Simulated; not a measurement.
# Simulated STM of H-type CrOS, 2 layers, 3R stacking, part 3 of 3

Aim: Tersoff-Hamann images and vacuum spectra of H-type CrOS, 2 layers, 3R stacking.

Plane-wave DFT, r2SCAN-D4, built-in PAW (the session's first sound run).

So far. Step 2 (Relaxation): The lattice constant a goes from 2.842 to 2.815 Å. Step 3 (Images and spectra): Over the biases and setpoints the corrugation runs from 0.020 to 0.47 Å.

**4. A changed input**

Level of this step: plane-wave DFT, r2SCAN-D4, built-in PAW; Tersoff-Hamann images.

A run with a changed input: it repeats the earlier run that gave the images with kpoints.mp_grid.grid from [24, 24, 1] to [6, 6, 1]; its output block differs too.

Input file input.yaml:

```yaml
crystal:
  lattice:
    - [2.8149942965, 0.0, 0.0]
    - [-1.4074971482, 2.4378565723, 0.0]
    - [0.0, 0.0, 25.0119665877]
  atoms:
    - { symbol: S, position: [0.3333333333, 0.6666666667, 0.3398373323] }
    - { symbol: Cr, position: [0.0, 0.0, 0.4014565917] }
    - { symbol: O, position: [0.3333333333, 0.6666666667, 0.4438818302] }
    - { symbol: S, position: [0.6666666667, 0.3333333333, 0.5564102201] }
    - { symbol: Cr, position: [0.3333333333, 0.6666666667, 0.6183889473] }
    - { symbol: O, position: [0.6666666667, 0.3333333333, 0.6601626677] }
kpoints:
  mp_grid: { grid: [6, 6, 1] }
hamiltonian:
  xc: r2scan
  dispersion: d4
scf:
  occupations: { method: fermi_dirac, width: 0.05 }
  convergence: { dr2_threshold: 1.0e-09 }
  n_extra_bands: 13
efield:
  axis: 3
  dipole_correction: true
  ramp_position: 0.97
  ramp_width: 0.06
output:
  band_densities: [{ e_range: [-2.0, 0] }, { e_range: [0, 2.0] }]
  write_potential: true
  write_density: true
  volumetric_format: npy
```

On the command line:

```console
dft run input.yaml --threads 2 --pin off --max-ram 3072MiB --backend cpu --events-out ev --progress --plain --runs-dir out
```

Numbers of over 12 decimals in the logs are rounded to 6 here.

The log of the run:

```text
[...]
Crystal: 6 atoms, lattice volume = 171.646 Å³
Basis set: ecut = 500 eV, 4303 PW (Γ), exchange–correlation on 96×96×768 points (64 copies of the dense FFT grid, shifted against one another)
Bands: 39, of which v1, the nominal top of the filled ones, is band 26 counted from 1 (25 counted from 0)
Symmetry: 6 space group operations
[...]
k-points: 7 of 36 (time reversal used)
[...]
SCF iter   1: F=—  HF=-9715.927151 eV  |F-HF|=—  |Δ(HF+E_count)|=         —  Δρ=1.62e-2  dr2=6.04e-1  dr2_τ=1.95e-1  ethr=1.77e-3  p=-0.085 e·Å  D=-8.97e-2 V/Å  ΔV_dip=2.24 eV  dr2_dipole=4.01e-2  V_vac-E_F(+/−)=6.55/4.30 eV  ⟨swp⟩=9.9  Hψ=1599  notcnv=0  defer=9
[...]
SCF iter  18: F=-9715.995693 eV  HF=-9715.995693 eV  |F-HF|=3.60e-10  |Δ(HF+E_count)|=  9.09e-11  Δρ=2.61e-7  dr2=3.10e-10  dr2_τ=5.18e-12  ethr=1.00e-12  p=-0.110 e·Å  D=-1.16e-1 V/Å  ΔV_dip=2.91 eV  dr2_dipole=2.10e-11  V_vac-E_F(+/−)=7.40/4.49 eV  ⟨swp⟩=4.7  Hψ=474  notcnv=0
SCF 1 converged in 18 iterations: F = -9715.995693 eV  dr2 = 3.10e-10
[...]
SCF converged after 18 iterations
[...]
Free energy (F): -9715.995693 eV
[...]
Internal energy: -9715.989709 eV  (E = F + TS)
E sigma→0 (E₀):  -9715.992701 eV
Entropy (-TS):   -0.005983 eV (-0.997 meV/atom)
Fermi energy:    1.366671 eV
Dipole field:    D = -0.116348 V/Å  (p = -0.110365 e·Å, saw-weighted, corrected)
Work function:   Φ+ = 7.3962 eV   Φ− = 4.4861 eV
[...]
--- Band table (eV; the first three rows and the last of 7) ---
  k-point 0: bands = [... 22 lower, -0.3163, -0.3163, 1.1064, 1.6657, 2.7521, 2.7521, 3.3331, 3.3331, ... 9 higher]
  k-point 1: bands = [... 22 lower, -1.0216, -0.6272, 0.6016, 1.1801, 2.5114, 2.7240, 2.9327, 3.1052, ... 9 higher]
  k-point 2: bands = [... 22 lower, -1.2420, -0.7222, -0.1885, 0.3804, 1.9559, 2.1564, 2.4964, 2.6945, ... 9 higher]
  k-point 6: bands = [... 22 lower, -1.8488, -1.1959, 0.0354, 0.5346, 1.3531, 1.8257, 2.7941, 2.9551, ... 9 higher]
--- Band densities, each state counted as filled ---
  window                                       electrons  max residual (eV)  cut levels
  e_range: [-2, 0]                              4.666667             3.7e-6           0
  e_range: [0, 2]                               9.722222             2.6e-4           0
```

Wall time 4.7 s (2 threads of AMD EPYC 9R45, shared host); peak memory 0.78 GiB.

| quantity | this run | earlier run | difference |
| --- | --- | --- | --- |
| work function, upper face (eV) | 7.396 | 7.252 | 0.14 |
| work function, lower face (eV) | 4.486 | 4.433 | 0.053 |
| dipole along the normal (e·Å) | -0.1104 | -0.1069 | -0.0034 |
| decay constant at -2 V (Å⁻¹) | 1.533 | 1.517 | 0.016 |
| corrugation at -2 V, setpoint from 2.5 Å (Å) | 0.4149 | 0.4045 | 0.010 |
| decay constant at +2 V (Å⁻¹) | 1.367 | 1.321 | 0.046 |
| corrugation at +2 V, setpoint from 2.5 Å (Å) | 0.2173 | 0.1406 | 0.077 |

What moves beyond 0.01 in its unit (for the dipole 0.5 % and 5e-5 e·Å, for corrugations under 0.1 Å a tenth of their size): work function, upper face (+0.144 eV), corrugation at +2 V, setpoint from 2.5 Å (+0.0767 Å), dipole along the normal (-0.00343 e·Å), work function, lower face (+0.0532 eV) and decay constant at +2 V (+0.046 Å⁻¹), among others.

The change shows in the results, which are not taken further.

**5. The same run with other settings: scf.lower_state_search = "standard"**

Another changed input: it repeats the earlier run that gave the images with scf.lower_state_search to standard; its output block differs too.

Edit input.yaml of step 4 so:

```diff
@@ -13,3 +13,3 @@
 kpoints:
-  mp_grid: { grid: [6, 6, 1] }
+  mp_grid: { grid: [24, 24, 1] }
 hamiltonian:
@@ -21,2 +21,3 @@
   n_extra_bands: 13
+  lower_state_search: standard
 efield:
```

The log of the run:

```text
[...]
Crystal: 6 atoms, lattice volume = 171.646 Å³
Basis set: ecut = 500 eV, 4303 PW (Γ), exchange–correlation on 96×96×768 points (64 copies of the dense FFT grid, shifted against one another)
Bands: 39, of which v1, the nominal top of the filled ones, is band 26 counted from 1 (25 counted from 0)
Symmetry: 6 space group operations
[...]
k-points: 61 of 576 (time reversal used)
[...]
SCF iter   1: F=-9715.394766 eV  HF=-9715.925846 eV  |F-HF|=5.31e-1  |Δ(HF+E_count)|=         —  Δρ=1.64e-2  dr2=6.43e-1  dr2_τ=1.97e-1  ethr=1.77e-3  p=-0.085 e·Å  D=-8.97e-2 V/Å  ΔV_dip=2.24 eV  dr2_dipole=4.98e-2  V_vac-E_F(+/−)=6.55/4.31 eV  ⟨swp⟩=10.3  Hψ=14792  notcnv=0  defer=81
[...]
SCF iter  19: F=-9715.991402 eV  HF=-9715.991402 eV  |F-HF|=5.64e-11  |Δ(HF+E_count)|=  4.58e-10  Δρ=1.22e-7  dr2=6.30e-11  dr2_τ=1.88e-12  ethr=1.00e-12  p=-0.107 e·Å  D=-1.13e-1 V/Å  ΔV_dip=2.82 eV  dr2_dipole=1.61e-12  V_vac-E_F(+/−)=7.25/4.43 eV  ⟨swp⟩=4.5  Hψ=6842  notcnv=0
SCF 1 converged in 19 iterations: F = -9715.991402 eV  dr2 = 6.30e-11
[...]
SCF converged after 19 iterations
[...]
Free energy (F): -9715.991402 eV
[...]
Internal energy: -9715.982461 eV  (E = F + TS)
E sigma→0 (E₀):  -9715.986931 eV
Entropy (-TS):   -0.008941 eV (-1.490 meV/atom)
Fermi energy:    1.465995 eV
Dipole field:    D = -0.112730 V/Å  (p = -0.106933 e·Å, saw-weighted, corrected)
Work function:   Φ+ = 7.2524 eV   Φ− = 4.4328 eV
[...]
--- Band table (eV; the first three rows and the last of 61) ---
  k-point 0: bands = [... 22 lower, -0.3594, -0.3594, 1.1430, 1.6244, 2.7963, 2.7963, 3.2890, 3.2890, ... 9 higher]
  k-point 1: bands = [... 22 lower, -0.4105, -0.3868, 1.1153, 1.5943, 2.7864, 2.8073, 3.2731, 3.3008, ... 9 higher]
  k-point 2: bands = [... 22 lower, -0.5631, -0.4615, 1.0256, 1.5024, 2.7626, 2.8282, 3.2341, 3.3238, ... 9 higher]
  k-point 60: bands = [... 22 lower, -1.8082, -1.2369, 0.0824, 0.4926, 1.3980, 1.7840, 2.8379, 3.0017, ... 9 higher]
--- Band densities, each state counted as filled ---
  window                                       electrons  max residual (eV)  cut levels
  e_range: [-2, 0]                              4.135417             2.5e-6           0
  e_range: [0, 2]                              10.010417             4.3e-4           0
```

Run time: 28 s. Hardware: 2 threads; peak memory 1.2 GiB; 56 s of CPU time.

Tip height over the top atom over a1 and a2. Constant current at the density 4.095e-05 e/Å^3, sample bias -2 V.

Ten even steps from '_' (2.25 Å) to '@' (2.66 Å):
```
==============++++++++++++++++++++==============
================================================
==========------------------------==============
========------::::::::::::::------==========++==
++====----::::............::::----====++++++++++
++====----::....______....::----====++++++**++++
++++==--::....________....::--==++++************
**++==--::..__________..::--==++******######****
**++==--::..________..::--==++****############**
**++==--::..______..::--==++**####%%%%%%%%%%####
**++==--::........::--==++**####%%%%%%%%%%%%####
**++==--::......::--==++**##%%%%%%@@@@@@%%%%%%##
**++==--::::::::--==++**##%%%%@@@@@@@@@@@@%%%%##
**++==----::----==++**##%%%%@@@@@@@@@@@@@@%%%%##
**++==--------==++**####%%@@@@@@@@@@@@@@@@%%####
**++==------==++****##%%%%@@@@@@@@@@@@@@%%%%##**
++============++**##%%%%@@@@@@@@@@@@@@@@%%%%##**
++==========++****##%%%%@@@@@@@@@@@@@@%%%%##****
++========++++**####%%%%@@@@@@@@@@@@%%%%####**++
==========++++**####%%%%%%@@@@@@%%%%%%####**++++
==========++****####%%%%%%%%%%%%%%%%####****++==
========++++++****######%%%%%%######****++++++==
==========++++******############******++++======
==========++++++******************++++++========
```
Columns: a1 from 0 to 0.958; rows upwards: a2 from 0 to 0.958.

Tip height over the top atom over a1 and a2. Constant current at the density 9.863e-05 e/Å^3, sample bias +2 V.

Ten even steps from '_' (2.43 Å) to '@' (2.58 Å):
```
::::::::::--------============--------::::::::::
::::::::::::::------------------::::::::::::::::
::::::::::::::::::::::::::::::::::::::::::::::::
--::::::::::..................::::::::::--------
----::::::......________......::::::------------
----::::....______________....::::----==========
==----::....____________....::----======++++====
==----::..______________..::----==++++++++++++++
====--::..____________..::--====++************++
++==--::..__________..::--==++++**##########**++
++==--::..________..::--==++****####%%%%####****
++==--::....__....::--==++**####%%%%%%%%%%####**
++==--::........::--==++**##%%%%@@@@@@@@%%%%##**
++==--::......::--==++**##%%%%@@@@@@@@@@%%%%##**
==----::::::::----==++**##%%@@@@@@@@@@@@%%##**++
==--::::::::::--==++**##%%@@@@@@@@@@@@@@%%##**++
==--::::::::--==++**####%%@@@@@@@@@@@@%%####**++
----::::::----==++**##%%%%@@@@@@@@@@%%%%##**++==
--::::::::--====++**##%%%%@@@@@@@@%%%%##**++====
--::::::----==++++**####%%%%%%%%%%####**++++==--
::::::::----==++++**######%%%%######**++++==----
::::::::----====++******######******++====----::
::::::::----====++++++********++++++====----::::
::::::::------======++++++++++======------::::::
```
Columns: a1 from 0 to 0.958; rows upwards: a2 from 0 to 0.958.

| quantity | this run | earlier run | difference |
| --- | --- | --- | --- |
| work function, upper face (eV) | 7.252 | 7.252 | 8.5e-8 |
| work function, lower face (eV) | 4.433 | 4.433 | -9.3e-8 |
| dipole along the normal (e·Å) | -0.1069 | -0.1069 | -6.8e-9 |
| decay constant at -2 V (Å⁻¹) | 1.517 | 1.517 | -2.7e-8 |
| corrugation at -2 V, setpoint from 2.5 Å (Å) | 0.4045 | 0.4045 | -6.2e-9 |
| decay constant at +2 V (Å⁻¹) | 1.321 | 1.321 | -7.8e-6 |
| corrugation at +2 V, setpoint from 2.5 Å (Å) | 0.1406 | 0.1406 | 5.0e-6 |

Nothing in the table moves by 0.01 in its unit (for the dipole 0.5 % and 5e-5 e·Å).

**6. Results**

```json
{
  "work function": "7.25 eV",
  "filled states, sample bias -1.2 V, setpoint the mean density at 2.5 Å": "corrugation 0.40 Å, highest over O",
  "filled states, sample bias -1.2 V, setpoint the mean density at 4 Å": "corrugation 0.088 Å, highest over O",
  "filled states, sample bias -2 V, setpoint the mean density at 2.5 Å": "corrugation 0.40 Å, highest over O",
  "filled states, sample bias -2 V, setpoint the mean density at 4 Å": "corrugation 0.088 Å, highest over O",
  "filled states, sample bias -2.8 V, setpoint the mean density at 2.5 Å": "corrugation 0.47 Å, highest over O",
  "filled states, sample bias -2.8 V, setpoint the mean density at 4 Å": "corrugation 0.12 Å, highest over O",
  "empty states, sample bias +1.2 V, setpoint the mean density at 2.5 Å": "corrugation 0.28 Å, highest over O",
  "empty states, sample bias +1.2 V, setpoint the mean density at 4 Å": "corrugation 0.058 Å, highest over O",
  "empty states, sample bias +2 V, setpoint the mean density at 2.5 Å": "corrugation 0.14 Å, highest over O",
  "empty states, sample bias +2 V, setpoint the mean density at 4 Å": "corrugation 0.020 Å, highest over O",
  "empty states, sample bias +2.8 V, setpoint the mean density at 2.5 Å": "corrugation 0.14 Å, highest over O",
  "empty states, sample bias +2.8 V, setpoint the mean density at 4 Å": "corrugation 0.027 Å, highest over O"
}
```

In words: The bright spots lie over O in the filled states and over O in the empty states, with corrugations from 0.020 to 0.47 Å. Between 3 and 5 Å the density falls as exp(−2κz) with κ from 1.32 to 1.59 Å⁻¹, so the current drops by a factor of 14 to 24 per ångström. The Tersoff-Hamann model takes an s-wave tip and leaves out forces between tip and sample. Images nearer than 3 Å are at the edge of what it can describe. The main runs have no spin polarisation; a magnetic state could lie lower and would change these results.

[Logs are printed without paths, hosts, clocks, repeated set-up lines and the standing remarks that a program may print on its own settings, such as how far it seeks lower states.]

[Hosts, paths, dates, database ids (printed as entryN), source tags and the programs' standing remarks are cut or masked in the printed files.]
